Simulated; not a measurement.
# Honeycomb AsN monolayer in a perpendicular field

Aim: how the honeycomb AsN monolayer screens a field along its normal, and what the field does to its bands. A positive field points along +c.

Main program and level: unnamed code; plane-wave DFT, r2SCAN-D4, built-in PAW, in the first sound run; inputs show where later runs differ.

**1. The structure**

The cell holds 2 atoms: 1 N and 1 As. Its edges and angles: a = 2.980 Å, b = 2.980 Å, c = 32.970 Å, α = 90.0°, β = 90.0°, γ = 120.0°. Vacuum lies along c.

**2. Relaxing the slab**

The starting cell is a guess, so the in-plane lattice and the atoms are relaxed first, with the slab cut off from its images along the normal.

input.yaml reads:

```yaml
crystal:
  lattice:
    - [2.98, 0.0, 0.0]
    - [-1.49, 2.5807557033, 0.0]
    - [0.0, 0.0, 32.9699999985]
  atoms:
    - { symbol: "N", position: [0.6666666667, 0.3333333333, 0.4852896573] }
    - { symbol: As, position: [0.3333333333, 0.6666666667, 0.5147103427] }
  periodic: [true, true, false]
kpoints:
  mp_grid: { grid: [12, 12, 1] }
hamiltonian:
  xc: r2scan
  dispersion: d4
scf:
  occupations: { method: fermi_dirac, width: 0.05 }
  convergence: { dr2_threshold: 1.0e-09 }
relax:
  f_tol: 0.004
  max_steps: 90
  cell: {}
output:
  write_potential: true
  write_density: true
  volumetric_format: npy
```

On the command line:

```
$ dft run input.yaml --threads 2 --pin off --max-ram 3072MiB --backend cpu --events-out ev --progress --plain --runs-dir out
```

Numbers of over 12 decimals in the logs are rounded to 6 here.

The program printed:

```text
Warning: relax.cell: scf.convergence.dr2_threshold = 1e-9 eV is looser than the 1.66194535762e-10 eV advised for a relaxation that steers and ends on the stress (1e-10 eV for each atom of the cell: 2, times the square of relax.cell.stress_2d_tol = 0.05 N/m over 11.0 Å (the atoms' height at the walk's start and 5 Å past either face), 4.558e-2 GPa, over a crystal's default 0.05). What an SCF threshold leaves in a stress goes as its square root, and in the free energy as the threshold itself, and one threshold admits the most on a small cell: [figures from the program's tests cut] Set scf.convergence.dr2_threshold to 1.66194535762e-10 eV or tighter. [rest of the remark cut]
Engine: dft, aarch64-unknown-linux-gnu
Pseudopotentials: kind: paw
Pseudopotential: N, paw, valence charge 5, recommended cutoff 500 eV (meta_gga), N.paw
Pseudopotential: As, paw, valence charge 15, recommended cutoff 500 eV (meta_gga), As.paw
Functional definition: r2SCAN
  parameter k0 = 0.174
  parameter k1 = 0.065
  parameter a1 = 4.9479
  exchange = r2scan_x(k0 = k0, k1 = k1, a1 = a1)
  correlation = r2scan_c
Crystal: 2 atoms, lattice volume = 253.561 Å³
Basis set: ecut = 500 eV, 6541 PW (Γ), exchange–correlation on 96×96×972 points (64 copies of the dense FFT grid, shifted against one another)
Bands: 14, of which v1, the nominal top of the filled ones, is band 10 counted from 1 (9 counted from 0)
Symmetry: 6 space group operations
Space group: P3m1 (ITA 156), of the structure as read, at distance tolerance 6.3e-5 Å
k-points: 19 of 144 (time reversal used)
Non-local potential: N, projectors of the file, l = 0: 2, l = 1: 2, l = 2: 1
Non-local potential: As, projectors of the file, l = 0: 2, l = 1: 2, l = 2: 3, l = 3: 1
PAW form: soft (Blöchl's): semilocal exchange-correlation on the pseudo side does not see the compensation charge
PAW frozen core: N, regenerated for the run's functional (the file was generated under x = pbe(κ = 0.804, μ = 0.219515), c = pbe(β = 0.066725))
PAW frozen core: As, regenerated for the run's functional (the file was generated under x = pbe(κ = 0.804, μ = 0.219515), c = pbe(β = 0.066725))
PAW one-centre angular grid: N, 302 points (default); XC on 160 Gauss nodes
PAW one-centre angular grid: As, 590 points (default); XC on 160 Gauss nodes
Initial density: superposition of atomic densities (neutral atoms: chi_scale 0, normalization atom), corrected by the library's trained network
Initial wavefunctions: pseudopotential atomic-orbital guess
Functional: x = r2scan, c = r2scan; τ floored in thin density (d = 2e-4 eV/Å³)
SCF iter   1: F=—  HF=-5248.187659 eV  |F-HF|=—  |Δ(HF+E_count)|=         —  Δρ=3.27e-3  dr2=2.06e-2  dr2_τ=4.92e-2  ethr=1.77e-3  ⟨swp⟩=10.4  Hψ=2203  notcnv=0
preconditioner: auto → Resta (q_TF=auto, 1.787 Å⁻¹)  ε∞=1.3  [insulator: Δε(μ)=2.387 eV  Ē_g=12.963 eV  σ=0.050 eV  W_gap=1.00  n_scr=18 (ndim 8)  ℏωp=7.4 eV  f_vac=0.850  D(μ)=0.00/eV (n_scr^D=0)  ε∞_Penn≈1.3  vacuum switching on, ρ_ref=1.2e-2 e/Å³]
SCF iter   2: F=—  HF=-5248.197341 eV  |F-HF|=—  |Δ(HF+E_count)|=   9.68e-3  Δρ=1.56e-3  dr2=1.02e-2  dr2_τ=7.16e-4  ethr=1.03e-4  ⟨swp⟩=4.3  Hψ=846  notcnv=0
SCF iter   3: F=—  HF=-5248.199517 eV  |F-HF|=—  |Δ(HF+E_count)|=   2.18e-3  Δρ=1.71e-3  dr2=1.65e-2  dr2_τ=8.42e-4  ethr=5.09e-5  ⟨swp⟩=3.5  Hψ=528  notcnv=0
SCF iter   4: F=—  HF=-5248.197491 eV  |F-HF|=—  |Δ(HF+E_count)|=   2.03e-3  Δρ=4.16e-4  dr2=2.35e-4  dr2_τ=9.03e-6  ethr=5.09e-5  ⟨swp⟩=2.8  Hψ=416  notcnv=0
SCF iter   5: F=—  HF=-5248.197892 eV  |F-HF|=—  |Δ(HF+E_count)|=   4.01e-4  Δρ=9.91e-5  dr2=2.18e-5  dr2_τ=1.77e-6  ethr=1.18e-6  ⟨swp⟩=4.2  Hψ=729  notcnv=0
SCF iter   6: F=—  HF=-5248.197898 eV  |F-HF|=—  |Δ(HF+E_count)|=   5.36e-6  Δρ=3.42e-5  dr2=1.93e-6  dr2_τ=5.50e-8  ethr=1.09e-7  ⟨swp⟩=3.4  Hψ=548  notcnv=0
SCF iter   7: F=—  HF=-5248.197916 eV  |F-HF|=—  |Δ(HF+E_count)|=   1.85e-5  Δρ=4.48e-6  dr2=9.78e-8  dr2_τ=2.75e-9  ethr=9.63e-9  ⟨swp⟩=3.9  Hψ=594  notcnv=0
SCF iter   8: F=—  HF=-5248.197916 eV  |F-HF|=—  |Δ(HF+E_count)|=   1.17e-8  Δρ=1.12e-6  dr2=4.13e-9  dr2_τ=3.54e-10  ethr=4.89e-10  ⟨swp⟩=2.5  Hψ=493  notcnv=0
SCF iter   9: F=-5248.197916 eV  HF=-5248.197916 eV  |F-HF|=3.25e-10  |Δ(HF+E_count)|=  8.80e-10  Δρ=2.40e-7  dr2=1.48e-10  dr2_τ=7.87e-12  ethr=5.00e-12  ⟨swp⟩=12.3  Hψ=1885  notcnv=0
SCF 1 converged in 9 iterations: F = -5248.197916 eV  dr2 = 1.48e-10
  greatest PAW one-centre occupation: 0.999 electrons in one spin orbital (limit 2), on the As atom at site 1 (counted from 0), in its partial waves of l = 2
relax step   1: F+E_penalty+E_count = -5248.19791619 eV  Δ(F+E_penalty+E_count) = +0.000e0 eV  max|allowed force component| = 8.914e-1 eV/Å  Δτ_max = 0.0000 Å  P = -2.862 N/m  Ω = 253.561 Å³  fix = [c, alpha, beta]  reactions: c -0.000 N/m  (9 SCF iters, accepted)
Crystal: 2 atoms, lattice volume = 250.797 Å³
Basis set: ecut = 500 eV, 6493 PW (Γ), exchange–correlation on 96×96×972 points (64 copies of the dense FFT grid, shifted against one another)
Initial density: handed on by an earlier stage of this run
Initial wavefunctions: those handed on with the density
iter 1 solved again at ethr=4.76e-5 eV; its pass at ethr=3.10e-3 eV (dr2=9.52e-3 eV) is discarded
SCF iter   1: F=—  HF=-5248.228310 eV  |F-HF|=—  |Δ(HF+E_count)|=         —  Δρ=2.13e-3  dr2=9.68e-3  dr2_τ=7.85e-3  ethr=4.76e-5  ⟨swp⟩=2.3  Hψ=1986  notcnv=0
preconditioner: auto → Resta (q_TF=auto, 1.790 Å⁻¹)  ε∞=1.3  [insulator: Δε(μ)=2.328 eV  Ē_g=13.285 eV  σ=0.050 eV  W_gap=1.00  n_scr=18 (ndim 8)  ℏωp=7.4 eV  f_vac=0.848  D(μ)=0.00/eV (n_scr^D=0)  ε∞_Penn≈1.3  vacuum switching on, ρ_ref=1.3e-2 e/Å³]
SCF iter   2: F=—  HF=-5248.229372 eV  |F-HF|=—  |Δ(HF+E_count)|=   1.06e-3  Δρ=7.80e-4  dr2=3.54e-3  dr2_τ=5.26e-4  ethr=4.76e-5  ⟨swp⟩=3.0  Hψ=522  notcnv=0
SCF iter   3: F=—  HF=-5248.229363 eV  |F-HF|=—  |Δ(HF+E_count)|=   8.48e-6  Δρ=7.17e-4  dr2=2.64e-3  dr2_τ=1.09e-4  ethr=1.77e-5  ⟨swp⟩=3.2  Hψ=514  notcnv=0
SCF iter   4: F=—  HF=-5248.229031 eV  |F-HF|=—  |Δ(HF+E_count)|=   3.32e-4  Δρ=2.38e-4  dr2=1.31e-4  dr2_τ=1.57e-6  ethr=1.32e-5  ⟨swp⟩=2.1  Hψ=351  notcnv=0
SCF iter   5: F=—  HF=-5248.229053 eV  |F-HF|=—  |Δ(HF+E_count)|=   2.20e-5  Δρ=4.73e-5  dr2=4.87e-6  dr2_τ=2.19e-7  ethr=6.56e-7  ⟨swp⟩=3.1  Hψ=469  notcnv=0
SCF iter   6: F=—  HF=-5248.229050 eV  |F-HF|=—  |Δ(HF+E_count)|=   2.47e-6  Δρ=1.38e-5  dr2=2.79e-7  dr2_τ=1.59e-8  ethr=2.43e-8  ⟨swp⟩=3.7  Hψ=544  notcnv=0
SCF iter   7: F=—  HF=-5248.229065 eV  |F-HF|=—  |Δ(HF+E_count)|=   1.45e-5  Δρ=2.76e-6  dr2=1.08e-8  dr2_τ=8.40e-10  ethr=1.40e-9  ⟨swp⟩=2.6  Hψ=500  notcnv=0
[...]
SCF iter   2: F=—  HF=-5248.241276 eV  |F-HF|=—  |Δ(HF+E_count)|=   5.32e-3  Δρ=1.03e-3  dr2=7.13e-3  dr2_τ=7.67e-4  ethr=4.44e-5  ⟨swp⟩=2.8  Hψ=521  notcnv=0
SCF iter   3: F=—  HF=-5248.240378 eV  |F-HF|=—  |Δ(HF+E_count)|=   8.98e-4  Δρ=5.28e-4  dr2=1.08e-3  dr2_τ=3.43e-5  ethr=3.56e-5  ⟨swp⟩=2.6  Hψ=408  notcnv=0
SCF iter   4: F=—  HF=-5248.240291 eV  |F-HF|=—  |Δ(HF+E_count)|=   8.69e-5  Δρ=1.85e-4  dr2=7.71e-5  dr2_τ=1.15e-6  ethr=5.42e-6  ⟨swp⟩=2.6  Hψ=405  notcnv=0
SCF iter   5: F=—  HF=-5248.240311 eV  |F-HF|=—  |Δ(HF+E_count)|=   2.00e-5  Δρ=3.86e-5  dr2=3.13e-6  dr2_τ=9.98e-8  ethr=3.85e-7  ⟨swp⟩=2.9  Hψ=451  notcnv=0
SCF iter   6: F=—  HF=-5248.240313 eV  |F-HF|=—  |Δ(HF+E_count)|=   2.02e-6  Δρ=8.13e-6  dr2=1.25e-7  dr2_τ=4.67e-9  ethr=1.57e-8  ⟨swp⟩=3.1  Hψ=483  notcnv=0
SCF iter   7: F=—  HF=-5248.240326 eV  |F-HF|=—  |Δ(HF+E_count)|=   1.32e-5  Δρ=2.65e-6  dr2=9.61e-9  dr2_τ=7.78e-10  ethr=6.23e-10  ⟨swp⟩=3.0  Hψ=547  notcnv=0
SCF iter   8: F=-5248.240326 eV  HF=-5248.240326 eV  |F-HF|=4.00e-11  |Δ(HF+E_count)|=   1.03e-9  Δρ=2.44e-7  dr2=1.15e-10  dr2_τ=1.40e-11  ethr=5.00e-12  ⟨swp⟩=12.7  Hψ=1950  notcnv=0
SCF 3 converged in 8 iterations: F = -5248.240326 eV  dr2 = 1.15e-10
relax step   3: F+E_penalty+E_count = -5248.24032600 eV  Δ(F+E_penalty+E_count) = -1.126e-2 eV  max|allowed force component| = 3.591e-2 eV/Å  Δτ_max = 0.0060 Å  P = +0.250 N/m  Ω = 244.671 Å³  energy of the carried Pulay correction = +2.809e-4 eV  fix = [c, alpha, beta]  reactions: c +0.000 N/m  (8 SCF iters, accepted)
[...]
relax step   4: F+E_penalty+E_count = -5248.24048703 eV  Δ(F+E_penalty+E_count) = -1.610e-4 eV  max|allowed force component| = 1.770e-3 eV/Å  Δτ_max = 0.0005 Å  P = -0.014 N/m  Ω = 245.436 Å³  energy of the carried Pulay correction = +2.563e-4 eV  fix = [c, alpha, beta]  reactions: c -0.000 N/m  (7 SCF iters, accepted)
Initial wavefunctions: pseudopotential atomic-orbital guess (no wavefunctions were taken with the density)
iter 1 solved again at ethr=4.41e-7 eV; its pass at ethr=3.10e-3 eV (dr2=8.83e-5 eV) is discarded
SCF iter   1: F=—  HF=-5248.240197 eV  |F-HF|=—  |Δ(HF+E_count)|=         —  Δρ=1.90e-5  dr2=8.41e-8  dr2_τ=2.88e-7  ethr=4.41e-7  ⟨swp⟩=5.4  Hψ=3357  notcnv=0
eigensolver tolerance schedule: the retry pair's looser diagonalisation over-reported the residual by 1048.69 of it (diagonalisation noise at 0.18 of the residual, at the tolerance the schedule requests for it); recorded, not acted on — ethr = c·dr2/N_el stays at c = 1.0e-1
preconditioner: auto → Resta (q_TF=auto, 1.796 Å⁻¹)  ε∞=1.3  [insulator: Δε(μ)=2.347 eV  Ē_g=13.554 eV  σ=0.050 eV  W_gap=1.00  n_scr=18 (ndim 8)  ℏωp=7.5 eV  f_vac=0.848  D(μ)=0.00/eV (n_scr^D=0)  ε∞_Penn≈1.3  vacuum switching on, ρ_ref=1.3e-2 e/Å³]
SCF iter   2: F=—  HF=-5248.240215 eV  |F-HF|=—  |Δ(HF+E_count)|=   1.82e-5  Δρ=9.47e-6  dr2=2.07e-8  dr2_τ=2.15e-8  ethr=4.21e-10  ⟨swp⟩=4.4  Hψ=704  notcnv=0
SCF iter   3: F=—  HF=-5248.240215 eV  |F-HF|=—  |Δ(HF+E_count)|=   1.03e-7  Δρ=1.30e-6  dr2=7.02e-9  dr2_τ=4.94e-10  ethr=1.03e-10  ⟨swp⟩=3.7  Hψ=555  notcnv=0
SCF iter   4: F=—  HF=-5248.240215 eV  |F-HF|=—  |Δ(HF+E_count)|=  3.87e-10  Δρ=1.12e-6  dr2=3.76e-9  dr2_τ=4.58e-10  ethr=3.51e-11  ⟨swp⟩=2.7  Hψ=373  notcnv=0
iter 5 met the thresholds in force, and the SCF goes on: an eigenvalue changes by 1.15 meV, over its tolerance of 1.03 meV (output.eigenvalues, Limitations)
SCF iter   5: F=-5248.240215 eV  HF=-5248.240215 eV  |F-HF|=2.16e-10  |Δ(HF+E_count)|=  1.33e-10  Δρ=3.77e-7  dr2=7.43e-11  dr2_τ=3.74e-11  ethr=5.00e-12  ⟨swp⟩=13.8  Hψ=2299  notcnv=0
SCF iter   6: F=-5248.240215 eV  HF=-5248.240215 eV  |F-HF|=3.27e-11  |Δ(HF+E_count)|=  1.99e-10  Δρ=1.04e-7  dr2=7.44e-12  dr2_τ=2.63e-12  ethr=1.00e-12  ⟨swp⟩=6.7  Hψ=1485  notcnv=0
SCF 5 converged in 6 iterations: F = -5248.240215 eV  dr2 = 7.44e-12
relax step   5: F+E_penalty+E_count = -5248.24021494 eV  Δ(F+E_penalty+E_count) = +2.721e-4 eV  max|allowed force component| = 1.525e-3 eV/Å  Δτ_max = 0.0000 Å  P = -0.013 N/m  Ω = 245.436 Å³  fix = [c, alpha, beta]  reactions: c -0.000 N/m  stress off target by 1.30e-2 N/m on what of the cell is left free  SCF on the basis re-selected at this cell (its energy is not comparable with the rows above)  (6 SCF iters)
basis re-selected at this cell: Δ(F+E_penalty+E_count) = +2.721e-4 eV, ΔP = +0.001 N/m vs the last step (what re-selecting the basis moved, of the pressure what is left beyond the Pulay correction that the steps carried, after the strain that the cell walked since its last selection, with what the two solves' SCF thresholds leave and, on support functions, any second-order correction that the steps lacked; it is no m [...]
WARN: The output density's exchange-correlation potential varies sharply where the density is thin. Do not read a vacuum level from v_tot or v_xc, or from such a field of the output density. On a cell that repeats whose density bears no net charge and no dipole along the vacuum's axis use v_es (v_loc + v_h of the components); under efield.dipole_correction with no amplitude use v_es + v_field, which holds any externa [...]
SCF converged after 6 iterations
an eigenvalue changed by more than its tolerance at an iteration that met the thresholds in force, so the SCF went on 1 time: the last check found none over its tolerance
Free energy (F): -5248.240215 eV
Harris-Foulkes:  -5248.240215 eV  (|F-HF|=3.27e-11)
Internal energy: -5248.240215 eV  (E = F + TS)
E sigma→0 (E₀):  -5248.240215 eV
Fermi energy:    -5.722845 eV
--- Per-component energies (eV) ---
  E_band       = -572.673963
  E_kinetic    = 231.442686
  E_local      = -38285.945798  (includes V_loc(G=0)·N_el)
  E_nonlocal   = -622.876993
  E_hartree    = 19031.867742
  E_xc         = -132.874345
  E_vxc        = -168.346615  (∫ρ·V_xc dr)
  E_paw        = -1977.001497  (= ΣΔE_a)
  E_vpaw       = 199.542769  (= ΣTr[D̂ρ^β])
  E_aug_tail   = 0.000007  (compensation charges beyond the density's cutoff)
  E_vtau       = 9.774311  (kinetic-family band-sum trace: ∫τ·v_τ [+ j·A + Jᵃ·Aᵃ] dr)
  E_ewald      = 16508.753897
  E_disp       = -0.118942  (pairwise vdW)
  E_core_change = -1.486972  (= ΣΔE_core)
  E_smearing   = -0.000000  (= −TS)
  E_closure    = -0.000000  (closes the sum)
  Σ components = -5248.240215   (vs F -5248.240215, Δ=0.00e0)
--- Forces (eV/Å), atoms counted from 1 ---
  atom   1  N      0.00000000     0.00000000     0.00152934
  atom   2  As     0.00000000     0.00000000    -0.00152055
  max |Σ_I F_I| component: 8.79e-6 eV/Å
--- 2D stress c σ (N/m, compression-positive) ---
       -0.012992      -0.000000      -0.000000
       -0.000000      -0.012992      -0.000000
       -0.000000      -0.000000      -0.000000
  P = ½ c Tr σ = -0.0130 N/m
--- Band table (eV; the first three rows and the last of 19) ---
  k-point 0: bands = [... 6 lower, -14.9689, -8.6399, -8.6399, -7.3511, -3.6442, -0.9031 (-0.9197°), -0.4361, 0.1349]
  k-point 1: bands = [... 6 lower, -14.8963, -9.4128, -8.8139, -7.2315, -3.1151, -0.7415 (-0.7576°), -0.3902, -0.2475]
  k-point 2: bands = [... 6 lower, -14.7685, -10.8656, -9.2482, -7.0570, -2.5485, -1.1317 (-1.1317°), -0.1669, 0.2578]
  k-point 18: bands = [... 6 lower, -17.6302, -13.9467, -9.5053, -8.2273, -3.7792, -0.9850, 1.7771, 5.5683]
  ° read free of the cell's end (the report's vacuum.weakly_bound_levels)
--- Relaxed structure (4 steps of the walk, 4 accepted, 1 SCFs on fresh bases) ---
  F+E_penalty+E_count = -5248.24021494 eV   max|allowed force component| = 1.525e-3 eV/Å   (the final SCF, on the basis selected at the relaxed cell)
  cell:  # Å, volume = 245.4365 Å³
    - [2.931870, 0.0, 0]
    - [-1.465935, 2.539074, 0]
    - [0, 0, 32.9699999985]
  atoms:
    - { symbol: N, position: [0.666667, 0.333333, 0.485924] }
    - { symbol: As, position: [0.333333, 0.666667, 0.514076] }
```

Wall time 39 s (2 threads of Arm Neoverse V2, shared host); peak memory 0.98 GiB.

The steps of the relaxation:

```tsv
step	energy less that of the first step (eV)	largest force component (eV/Å)	volume (Å³)
1	0.0000	0.8914	253.56
2	-0.0311	0.3304	250.80
3	-0.0424	0.0359	244.67
4	-0.0426	0.0018	245.44
5*	-0.0423	0.0015	245.44
```

Relaxation steps marked * repeat the geometry before them on a plane-wave basis chosen anew for their cell, so energy and pressure can jump there.

The run keeps the 6 symmetry operations that it works with, so distortions that break them were not tested.

```tsv
cell as run	before	after	change
a (Å)	2.980	2.932	-1.6 %
b (Å)	2.980	2.932	-1.6 %
```

The atoms that moved most (Å, along periodic axes as changes of fractional coordinates times the final cell, across vacuum about the mean position):

```tsv
atom	dx	dy	dz	length
N1	0.000	0.000	0.021	0.021
As2	0.000	0.000	-0.021	0.021
```

The relaxed structure:

```cif
data_structure
_symmetry_space_group_name_H-M 'P 1'
_symmetry_Int_Tables_number 1
_cell_length_a 2.9319
_cell_length_b 2.9319
_cell_length_c 32.9700
_cell_angle_alpha 90.000
_cell_angle_beta 90.000
_cell_angle_gamma 120.000
_cell_volume 245.44
loop_
_atom_site_label
_atom_site_type_symbol
_atom_site_fract_x
_atom_site_fract_y
_atom_site_fract_z
_atom_site_occupancy
N1 N 0.66667 0.33333 0.48592 1
As2 As 0.33333 0.66667 0.51408 1
```

This step gave:

- gap on the k-mesh: 2.347 eV

The lattice constant a goes from 2.980 to 2.932 Å.

(Part 1 of 3 ends here.)

[Logs are printed without paths, hosts, clocks, repeated set-up lines and the standing remarks that a program may print on its own settings, such as how far it seeks lower states.]

[Hosts, paths, dates, database ids (printed as entryN), source tags and the programs' standing remarks are cut or masked in the printed files.]

[Maps of the electrostatic potential energy from the program leave out the sawtooth potential of an applied field or a dipole correction, so their vacuum need not be flat; planar profiles and work functions include it.]
